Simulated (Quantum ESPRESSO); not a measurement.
# Pt (Fm-3m): electron-phonon coupling, part 2 of 3

How strong is the electron-phonon coupling in Pt (Fm-3m)?

Quantum ESPRESSO 7.5; DFT PBEsol, scalar-relativistic, plane waves, PseudoDojo norm-conserving pseudopotentials.

So far. Step 2 (A first look): No gap opens on this mesh, so smearing is kept; the start stands at -1.8 GPa. Step 4 (Ground state): The cell stands at -0.002 GPa, close enough for phonons. The relaxed cell has a = 3.915 Å (conventional setting).

## Step 7: Linear response on the mesh

Linear response treats each wavevector in the unit cell, with no supercell; the 4×4×4 mesh fixes the range of the force constants to be had. The change of the potential is kept for the electron-phonon matrix elements.

ph.in reads:

```
phonons
&INPUTPH
  prefix          = 'x'
  outdir          = './tmp'
  fildyn          = 'x.dyn'
  tr2_ph          = 1.0d-18
  alpha_mix(1)    = 0.4
  nmix_ph         = 8
  ldisp           = .true.
  nq1             = 4
  nq2             = 4
  nq3             = 4
  electron_phonon = 'interpolated'
  fildvscf        = 'dvscf'
  el_ph_sigma     = 0.005
  el_ph_nsigma    = 10
/
```

On the command line:

```bash
$ OMP_NUM_THREADS=1 mpirun -n 4 ph.x -nk 4 -in ph.in > ph.out
```

Numbers of over 12 decimals in the logs are rounded to 6 here.

Output:

```text
[banners, grids, parts of the stress and lines that vanish by symmetry left out]
[banner, memory and clock lines left out]
Program PHONON v.7.5

     ./tmp/x.save/

     IMPORTANT: XC functional enforced from input :
     Exchange-correlation= PBESOL
                           (   1   4  10   8   0   0   0)
     Any further DFT definition will be discarded
     Please, verify this is what you really want

     G-vector sticks info

     Reading collected, re-writing distributed wavefunctions in ./tmp/

     Dynamical matrices for ( 4, 4, 4)  uniform grid of q-points
     (   8 q-points):
       N         xq(1)         xq(2)         xq(3)
       1   0.000000000   0.000000000   0.000000000
       2   0.176776695   0.176776695  -0.176776695
[...]
Number and degeneracy of irreps per q-point
       N         xq(1)         xq(2)         xq(3)   N irreps
       1   0.000000000   0.000000000   0.000000000       1
        3
       2   0.176776695   0.176776695  -0.176776695       2
        1   2
[...]
1   2
[...]
1   2
[...]
No degeneracy
[...]
No degeneracy
       7  -0.707106781   0.000000000   0.000000000       2
        1   2
       8  -0.707106781   0.353553391   0.000000000       2
        1   2

     Saving dvscf to file. Distribute only q points, not irreducible representations.

     Calculation of q =    0.0000000   0.0000000   0.0000000

     phonons

     bravais-lattice index     =            0
     lattice parameter (alat)  =       5.2318  a.u.
     unit-cell volume          =     101.2598 (a.u.)^3
     number of atoms/cell      =            1
     number of atomic types    =            1
     kinetic-energy cut-off    =      84.0000  Ry
     charge density cut-off    =     336.0000  Ry
     convergence threshold     =      1.0E-18
     beta                      =       0.4000
     number of iterations used =            8
     Exchange-correlation= PBESOL
                           (   1   4  10   8   0   0   0)

     celldm(1)=    5.23179  celldm(2)=    0.00000  celldm(3)=    0.00000
     celldm(4)=    0.00000  celldm(5)=    0.00000  celldm(6)=    0.00000

     crystal axes: (cart. coord. in units of alat)
               a(1) = (  0.0000  0.7071  0.7071 )
               a(2) = (  0.7071  0.0000  0.7071 )
               a(3) = (  0.7071  0.7071  0.0000 )

     reciprocal axes: (cart. coord. in units 2 pi/alat)
               b(1) = ( -0.7071  0.7071  0.7071 )
               b(2) = (  0.7071 -0.7071  0.7071 )
               b(3) = (  0.7071  0.7071 -0.7071 )

     Atoms inside the unit cell:

     Cartesian axes

     site n.  atom      mass           positions (alat units)
        1  Pt    195.0840   tau(    1) = (    0.00000    0.00000    0.00000  )

     Computing dynamical matrix for
                    q = (   0.0000000   0.0000000   0.0000000 )

     49 Sym.Ops. (with q -> -q+G )

     G cutoff =  232.9598  (  10489 G-vectors)     FFT grid: ( 32, 32, 32)

     number of k points=   145  Marzari-Vanderbilt smearing, width (Ry)=  0.0200

     PseudoPot. # 1 for Pt read from file:
     ./pseudo/Pt.upf
     Pseudo is Norm-conserving + core correction, Zval = 18.0

     Mode symmetry, O_h (m-3m)  point group:

     Atomic displacements:
     There are    1 irreducible representations

     Representation     1      3 modes -  To be done

     Alpha used in Ewald sum =   2.8000

     Representation #   1 modes #   1   2   3

     Self-consistent Calculation
      iter #   1   av.it.:   8.4
      thresh= 1.000E-02 alpha_mix =  0.400 |ddv_scf|^2 =  1.024E-05
      iter #   2   av.it.:  11.3
      thresh= 3.200E-04 alpha_mix =  0.400 |ddv_scf|^2 =  9.858E-07
[...]
End of self-consistent calculation

     Convergence has been achieved

     Number of q in the star =    1
     List of q in the star:
[...]
Diagonalizing the dynamical matrix

     q = (    0.000000000   0.000000000   0.000000000 )

 **************************************************************************
     freq (    1) =      -0.166953 [THz] =      -5.568961 [cm-1]
     freq (    2) =      -0.166953 [THz] =      -5.568961 [cm-1]
     freq (    3) =      -0.166953 [THz] =      -5.568961 [cm-1]
 **************************************************************************

     Mode symmetry, O_h (m-3m)  point group:

     freq (   1-   3) =         -5.6  [cm-1]   --> T_1u G_15  G_4- I
     Electron-phonon interaction  ...

     [... narrower broadenings left out ...]
     Gaussian Broadening:   0.020 Ry, ngauss=   0
     DOS = 11.318748 states/spin/Ry/Unit Cell at Ef= 23.571439 eV
     lambda(    1)=  0.0000   gamma=    0.04 GHz
     lambda(    2)=  0.0000   gamma=    0.05 GHz
     lambda(    3)=  0.0000   gamma=    0.05 GHz
     [... wider broadenings left out ...]

     Number of q in the star =    1
     List of q in the star:
[...]
Calculation of q =    0.1767767   0.1767767  -0.1767767
     [... set-up and bands at k+q left out ...]

     Mode symmetry, C_3v (3m)   point group:

     Atomic displacements:
     There are    2 irreducible representations

     Representation     1      1 modes -  To be done

[...]
Message from routine init_vloc:
     Interpolation table for Vloc re-allocated

     Alpha used in Ewald sum =   2.8000

     Representation #   1 mode #   1

     Self-consistent Calculation

[...]
[... iterations left out ...]
[...]
End of self-consistent calculation

     Convergence has been achieved

     Representation #   2 modes #   2   3

[...]
[... iterations left out ...]
[...]
Convergence has been achieved

[...]
Diagonalizing the dynamical matrix

     q = (    0.176776695   0.176776695  -0.176776695 )

[...]
freq (    1) =       1.642214 [THz] =      54.778360 [cm-1]
     freq (    2) =       1.642214 [THz] =      54.778360 [cm-1]
     freq (    3) =       4.032353 [THz] =     134.504807 [cm-1]
[...]
Mode symmetry, C_3v (3m)   point group:

     freq (   1-   2) =         54.8  [cm-1]   --> E    L_3
     freq (   3-   3) =        134.5  [cm-1]   --> A_1  L_1
     Electron-phonon interaction  ...

     [... narrower broadenings left out ...]
     Gaussian Broadening:   0.020 Ry, ngauss=   0
     DOS = 11.318748 states/spin/Ry/Unit Cell at Ef= 23.571439 eV
     lambda(    1)=  0.2532   gamma=    7.38 GHz
     lambda(    2)=  0.2508   gamma=    7.31 GHz
     lambda(    3)=  0.0817   gamma=   14.37 GHz
     [... wider broadenings left out ...]

[...]
[... set-up and bands at k+q left out ...]

     Mode symmetry, D_3d (-3m)  point group:

[...]
Representation #   1 mode #   1

[...]
Convergence has been achieved

     Representation #   2 modes #   2   3

[...]
Convergence has been achieved

[...]
q = (   -0.353553391  -0.353553391   0.353553391 )

[...]
freq (    1) =       2.902610 [THz] =      96.820653 [cm-1]
     freq (    2) =       2.902610 [THz] =      96.820653 [cm-1]
     freq (    3) =       5.969301 [THz] =     199.114458 [cm-1]
[...]
Mode symmetry, D_3d (-3m)  point group:

     freq (   1-   2) =         96.8  [cm-1]   --> E_u  L_3'
     freq (   3-   3) =        199.1  [cm-1]   --> A_2u L_2'
[...]
lambda(    1)=  0.1051   gamma=    9.57 GHz
     lambda(    2)=  0.1059   gamma=    9.65 GHz
     lambda(    3)=  0.0294   gamma=   11.32 GHz
[...]
Mode symmetry, C_4v (4mm)  point group:

[...]
Convergence has been achieved

     Representation #   2 modes #   2   3

[...]
Convergence has been achieved

[...]
q = (    0.353553391   0.000000000   0.000000000 )

[...]
freq (    1) =       2.387323 [THz] =      79.632519 [cm-1]
     freq (    2) =       2.387323 [THz] =      79.632519 [cm-1]
     freq (    3) =       4.153250 [THz] =     138.537524 [cm-1]
[...]
Mode symmetry, C_4v (4mm)  point group:

     freq (   1-   2) =         79.6  [cm-1]   --> E    G_5 D_5
     freq (   3-   3) =        138.5  [cm-1]   --> A_1  G_1 D_1
[...]
lambda(    1)=  0.1450   gamma=    8.93 GHz
     lambda(    2)=  0.1459   gamma=    8.99 GHz
     lambda(    3)=  0.1093   gamma=   20.37 GHz
[...]
Mode symmetry, C_s (m)     point group:

[...]
Convergence has been achieved

[...]
Convergence has been achieved

[...]
Convergence has been achieved

[...]
q = (   -0.176776695  -0.530330086   0.530330086 )

[...]
freq (    1) =       3.284932 [THz] =     109.573526 [cm-1]
     freq (    2) =       3.463571 [THz] =     115.532287 [cm-1]
     freq (    3) =       5.421834 [THz] =     180.852918 [cm-1]
[...]
Mode symmetry, C_s (m)     point group:

     freq (   1-   1) =        109.6  [cm-1]   --> A''
     freq (   2-   2) =        115.5  [cm-1]   --> A'
     freq (   3-   3) =        180.9  [cm-1]   --> A'
[...]
lambda(    1)=  0.1101   gamma=   12.84 GHz
     lambda(    2)=  0.2032   gamma=   26.35 GHz
     lambda(    3)=  0.0425   gamma=   13.52 GHz
[...]
Mode symmetry, C_2v (mm2)  point group:

[...]
Convergence has been achieved

[...]
Convergence has been achieved

[...]
Convergence has been achieved

[...]
q = (    0.000000000  -0.353553391   0.353553391 )

[...]
freq (    1) =       2.305197 [THz] =      76.893098 [cm-1]
     freq (    2) =       3.437910 [THz] =     114.676326 [cm-1]
     freq (    3) =       5.035096 [THz] =     167.952731 [cm-1]
[...]
Mode symmetry, C_2v (mm2)  point group:

     freq (   1-   1) =         76.9  [cm-1]   --> B_1  D_3  S_3
     freq (   2-   2) =        114.7  [cm-1]   --> B_2  D_4  S_4
     freq (   3-   3) =        168.0  [cm-1]   --> A_1  D_1  S_1
[...]
lambda(    1)=  0.3356   gamma=   19.28 GHz
     lambda(    2)=  0.1538   gamma=   19.64 GHz
     lambda(    3)=  0.0625   gamma=   17.13 GHz
[...]
Calculation of q =   -0.7071068   0.0000000   0.0000000
     [... set-up and bands at k+q left out ...]

     Mode symmetry, D_4h(4/mmm) point group:

     Atomic displacements:
     There are    2 irreducible representations

[...]
Alpha used in Ewald sum =   2.8000

     Representation #   1 mode #   1

[...]
Convergence has been achieved

     Representation #   2 modes #   2   3

[...]
Convergence has been achieved

[...]
Diagonalizing the dynamical matrix

     q = (   -0.707106781   0.000000000   0.000000000 )

[...]
freq (    1) =       3.916699 [THz] =     130.647032 [cm-1]
     freq (    2) =       3.916699 [THz] =     130.647032 [cm-1]
     freq (    3) =       5.848274 [THz] =     195.077417 [cm-1]
[...]
Mode symmetry, D_4h(4/mmm) point group:

     freq (   1-   2) =        130.6  [cm-1]   --> E_u  X_5' M_5'
     freq (   3-   3) =        195.1  [cm-1]   --> A_2u X_4' M_4'
     Electron-phonon interaction  ...

     [... narrower broadenings left out ...]
     Gaussian Broadening:   0.020 Ry, ngauss=   0
     DOS = 11.318748 states/spin/Ry/Unit Cell at Ef= 23.571439 eV
     lambda(    1)=  0.1372   gamma=   22.74 GHz
     lambda(    2)=  0.1348   gamma=   22.35 GHz
     lambda(    3)=  0.0624   gamma=   23.08 GHz
     [... wider broadenings left out ...]

[...]
Calculation of q =   -0.7071068   0.3535534   0.0000000
     [... set-up and bands at k+q left out ...]

     Mode symmetry, D_2d (-42m) point group:

     Atomic displacements:
     There are    2 irreducible representations

     Representation     1      1 modes -  To be done

     Representation     2      2 modes -  To be done

     Alpha used in Ewald sum =   2.8000

     Representation #   1 mode #   1

     Self-consistent Calculation

[...]
[... iterations left out ...]
[...]
End of self-consistent calculation

     Convergence has been achieved

     Representation #   2 modes #   2   3

     Self-consistent Calculation

      iter #   1   av.it.:   9.3
      thresh= 1.000E-02 alpha_mix =  0.400 |ddv_scf|^2 =  1.889E-04

      [... iterations left out ...]
      iter #  11   av.it.:  12.9
      thresh= 1.358E-10 alpha_mix =  0.400 |ddv_scf|^2 =  9.026E-21

     End of self-consistent calculation

     Convergence has been achieved

     Number of q in the star =    6
     List of q in the star:
[...]
Diagonalizing the dynamical matrix

     q = (   -0.707106781   0.353553391   0.000000000 )

 **************************************************************************
     freq (    1) =       3.291757 [THz] =     109.801196 [cm-1]
     freq (    2) =       4.725603 [THz] =     157.629142 [cm-1]
     freq (    3) =       4.725603 [THz] =     157.629142 [cm-1]
 **************************************************************************

     Mode symmetry, D_2d (-42m) point group:

     freq (   1-   1) =        109.8  [cm-1]   --> B_2  X_3  W_2
     freq (   2-   3) =        157.6  [cm-1]   --> E    X_5  W_3
     Electron-phonon interaction  ...

     [... narrower broadenings left out ...]
     Gaussian Broadening:   0.020 Ry, ngauss=   0
     DOS = 11.318748 states/spin/Ry/Unit Cell at Ef= 23.571439 eV
     lambda(    1)=  0.2584   gamma=   30.26 GHz
     lambda(    2)=  0.0776   gamma=   18.74 GHz
     lambda(    3)=  0.0771   gamma=   18.62 GHz
     [... wider broadenings left out ...]

     Number of q in the star =    6
     List of q in the star:
[...]
5   0.353553391  -0.000000000  -0.707106781
          6  -0.353553391   0.000000000   0.707106781


[key lines of the parts left out:]
the Fermi energy is    23.5617 ev
```

The job ended after 49 min (4 MPI ranks of Arm Neoverse V2, shared host; 3.3 h of CPU time).

Read from the output:

```
largest acoustic frequency at the zone centre before the sum rule  : -5.57 cm⁻¹
lowest mode on the q mesh (acoustic ones at the zone centre apart) : 54.78 cm⁻¹
```

Frequencies (cm⁻¹) at each irreducible wavevector; negative means imaginary. Frequencies by wavevector:

```csv
q (fractions),star,mode 1,mode 2,mode 3
0 0 0,1,-5.57,-5.57,-5.57
0 0 0.25,8,54.78,54.78,134.5
0 0 -0.5,4,96.82,96.82,199.1
0 0.25 0.25,6,79.63,79.63,138.5
0 0.25 -0.5,24,109.6,115.5,180.8
0 0.25 -0.25,12,76.89,114.7,167.9
0 -0.5 -0.5,3,130.7,130.7,195.1
0.25 -0.5 -0.25,6,109.8,157.6,157.6
```

Couplings of single modes at a Gaussian broadening of 0.02 Ry, as ph.x prints them; it sets λ to zero for modes under 20 cm⁻¹. Mode couplings:

```csv
q (fractions),mode,frequency (cm⁻¹),λ,linewidth γ (GHz)
0 0 0.25,1,54.78,0.2532,7.38
0 0 0.25,2,54.78,0.2508,7.31
0 0 0.25,3,134.5,0.0817,14.37
0 0 -0.5,1,96.82,0.1051,9.57
0 0 -0.5,2,96.82,0.1059,9.65
0 0 -0.5,3,199.1,0.0294,11.32
0 0.25 0.25,1,79.63,0.145,8.93
0 0.25 0.25,2,79.63,0.1459,8.99
0 0.25 0.25,3,138.5,0.1093,20.37
0 0.25 -0.5,1,109.6,0.1101,12.84
0 0.25 -0.5,2,115.5,0.2032,26.35
0 0.25 -0.5,3,180.8,0.0425,13.52
0 0.25 -0.25,1,76.89,0.3356,19.28
0 0.25 -0.25,2,114.7,0.1538,19.64
0 0.25 -0.25,3,167.9,0.0625,17.13
0 -0.5 -0.5,1,130.7,0.1372,22.74
0 -0.5 -0.5,2,130.7,0.1348,22.35
0 -0.5 -0.5,3,195.1,0.0624,23.08
0.25 -0.5 -0.25,1,109.8,0.2584,30.26
0.25 -0.5 -0.25,2,157.6,0.0776,18.74
0.25 -0.5 -0.25,3,157.6,0.0771,18.62
```

The acoustic modes at Γ come out as far as 5.6 cm⁻¹ from zero, where they should vanish, a small numerical error.

## Step 8: Force constants in real space

The dynamical matrices of the mesh are Fourier-transformed to force constants in real space.

q2r.in reads:

```
&INPUT
  fildyn = 'x.dyn'
  zasr   = 'crystal'
  flfrc  = 'x.fc'
  la2F   = .true.
/
```

On the command line:

```bash
$ q2r.x < q2r.in > q2r.out
```

Output:

```text
[banners, grids, parts of the stress and lines that vanish by symmetry left out]
[banner, memory and clock lines left out]
Program Q2R v.7.5

  reading grid info from file x.dyn0

  reading force constants from file x.dyn1
  Dielectric Tensor not found
  nqs=            1
 q=   0.00000000  0.00000000  0.00000000
  reading force constants from file x.dyn2
  nqs=            8
 q=   0.17677670  0.17677670 -0.17677670
[...]
reading force constants from file x.dyn7
  nqs=            3
[...]
reading force constants from file x.dyn8
  nqs=            6
[...]
q=   0.35355339 -0.00000000 -0.70710678
 q=  -0.35355339  0.00000000  0.70710678

      q-space grid ok, #points =   64

      fft-check success (sum of imaginary terms < 10^-12)

   Preparing gamma for a2F

 Broadening =      0.005
      q-space grid ok, #points =   64

      fft-check success (sum of imaginary terms < 10^-12)

 Broadening =      0.010
[...]
Broadening =      0.045
      q-space grid ok, #points =   64

      fft-check success (sum of imaginary terms < 10^-12)

 Broadening =      0.050
      q-space grid ok, #points =   64

      fft-check success (sum of imaginary terms < 10^-12)
```

Elapsed: 0.5 s, on 1 thread.

## Step 9: Interpolated phonon bands

From the force constants any wavevector is cheap; points of the mesh come back as solved, but for the sum rule and, in polar crystals, the LO-TO term at Γ; the rest is interpolation.

matdyn.in reads:

```
&INPUT
  asr              = 'crystal'
  flfrc            = 'x.fc'
  flfrq            = 'x.freq'
  flvec            = 'x.modes'
  q_in_band_form   = .true.
  q_in_cryst_coord = .true.
/
8
  0.0000000   0.0000000   0.0000000  12  ! GAMMA
  0.5000000   0.0000000   0.5000000  12  ! X
  0.6250000   0.2500000   0.6250000   1  ! U
  0.3750000   0.3750000   0.7500000  12  ! K
  0.0000000   0.0000000   0.0000000  12  ! GAMMA
  0.5000000   0.5000000   0.5000000  12  ! L
  0.5000000   0.2500000   0.7500000  12  ! W
  0.5000000   0.0000000   0.5000000   1  ! X
```

On the command line:

```bash
$ matdyn.x -in matdyn.in > matdyn.out
```

Output:

```text
[banner, memory and clock lines left out]
Program MATDYN v.7.5

 mass for atomic type   1 not given; uses mass from file x.fc
 Norm of the difference between old and new effective charges:    0.000000

 Norm of the difference between old and new force-constants:   9.91426e-05

     Message from routine matdyn:
     Z* not found in file x.fc, TO-LO splitting at q=0 will be absent!
     Message from routine matdyn:
     Z* not found in file x.fc, TO-LO splitting at q=0 will be absent!

Note: The following floating-point exceptions are signalling: IEEE_UNDERFLOW_FLAG
```

The job ended after 0.47 s (1 thread).

This step gave:

```
lowest frequency on the path      : 0 cm⁻¹
mean frequency                    : 121.5 cm⁻¹
Debye temperature (second moment) : 239 K
logarithmic mean frequency        : 113 cm⁻¹
```

Matdyn.x, sum rule crystal. Phonon branches along the path, in cm⁻¹:

```
    point  branch 1  branch 2  branch 3
        Γ         0         0         0
  halfway        80        80       138
        X       131       131       195
  halfway       127       132       189
        U       116       143       171
jump to K       116       143       171
  halfway        54        82       151
        Γ         0         0         0
  halfway        55        55       134
        L        97        97       199
  halfway       100       123       181
        W       110       158       158
  halfway       121       137       183
        X       131       131       195
```

The phonon branches as a text plot (rows in cm⁻¹):

```
    195 |           ***                         *****          **
    187 |          *   **                            *        *
    178 |         *      *                     *      *      *
    170 |        *           **               *        *    *
    162 |                 ***  *                        ** *
    153 |       *         **    *            *           ***
    145 |                   *                           *   *
    137 |      *        **       *          *          *     **
    129 |           ****     *                                 **
    120 |     *   **    **                            *      **
    112 |                 **  *   *        *         *    ***
    104 |        *                                  * ****
     95 |    *  *           *  *          *      *****
     87 |                    *     *           **
     79 |   *  *              * *             *
     71 |                        *       *
     62 |     *                *             *
     54 |  * *                  * * *       *
     46 |                        *      *  *
     37 |   *                      *      *
     29 | *                       *  **
     21 |  *                       **    *
     12 | *                         *** *
      4 |*                           ***
         Γ           X  U|K            Γ         L        W     X
```

Lowest modes at the softest wavevector of the mesh; phase exp(i q.(R + tau)). Modes at q = (0.250, 0.000, 0.000):

| mode | frequency (cm⁻¹) |
| --- | --- |
| 1 | 54.8 |
| 2 | 54.8 |
| 3 | 134.5 |

Displacements in mode 2 (54.8 cm⁻¹), the largest set to 1, in the home cell:
```
Pt1  0.29  1.00 -0.71
```

Displacements in mode 3 (134.5 cm⁻¹), the largest set to 1, in the home cell:
```
Pt1  1.00 -1.00 -1.00
```

Force constants by pair (phonopy on the run's constants); pairs near half the supercell's span include their periodic images. Pair force constants, by row:

```
atom  neighbour  distance (Å)  third of the trace (eV/Å²)  along the pair's line (eV/Å²)
 Pt1     itself             0                       11.83                              –
 Pt1         Pt         2.769                      -1.001                         -3.587
 Pt1         Pt         3.915                     -0.0704                        -0.3059
 Pt1         Pt         4.795                     -0.0465                        -0.1883
 Pt1         Pt         5.537                      0.2758                         0.7436
 Pt1         Pt         6.191                      0.0147                         0.0174
 Pt1         Pt         6.782                      -0.043                         -0.043
```

Harmonic mean-square displacement, third of the trace. Mean-square displacements:

```
T (K)  Pt1 U_eq (Å²)
    0        8.50e-4
  100        0.00186
  300        0.00505
  600           0.01
```

Mode patterns, pair constants, displacements and means over the zone were worked out by phonopy from the force constants of q2r.x.

All branches are real along the path.

(Continued in part 3 of 3.)

[Host names and launcher messages were left out of these logs when they were recorded.]

[Logs are printed without paths, hosts, clocks, repeated set-up lines and the standing remarks that a program may print on its own settings, such as how far it seeks lower states.]

[Hosts, paths, dates, database ids (printed as entryN), source tags and the programs' standing remarks are cut or masked in the printed files.]
